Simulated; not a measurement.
# Calculated records

```xyz
4
Lattice="5.518 0.000 0.000 0.000 5.518 0.000 0.000 0.000 5.518" Properties=species:S:1:pos:R:3 pbc="T T T" subject="TlBr3 (model cell, started as ReO3 type): the cell at rest" method="DFT PBEsol, scalar-relativistic, plane waves, norm-conserving pseudopotentials" program="unnamed code" settings_of_one_run="cutoff 843.553 eV, 8×8×8 k-mesh, Methfessel-Paxton occupations, smearing width 0.2 eV" cost="3 runs, 26 s in all on 4 threads of AMD EPYC 7R13 (Zen 3), shared host (the runs of this entry)" notes="The structure was built from a prototype and need not be the compound’s stable phase. Spin-orbit coupling is left out, which can matter for the heavy elements here. The starting cell was built on a prototype and not taken from a measurement, so the phase need not exist." space_group_after_relaxation_within_0p01_a="Pm-3m" lattice_constant_a="5.518 Å" lattice_constant_b="5.518 Å" lattice_constant_c="5.518 Å" volume_per_atom="42.0 Å³"
Tl    0.000    0.000    0.000
Br    2.759    0.000    0.000
Br    0.000    2.759    0.000
Br    0.000    0.000    2.759
```

[Logs are printed without paths, hosts, clocks, repeated set-up lines and the standing remarks that a program may print on its own settings, such as how far it seeks lower states.]

[Hosts, paths, dates, database ids (printed as entryN), source tags and the programs' standing remarks are cut or masked in the printed files.]
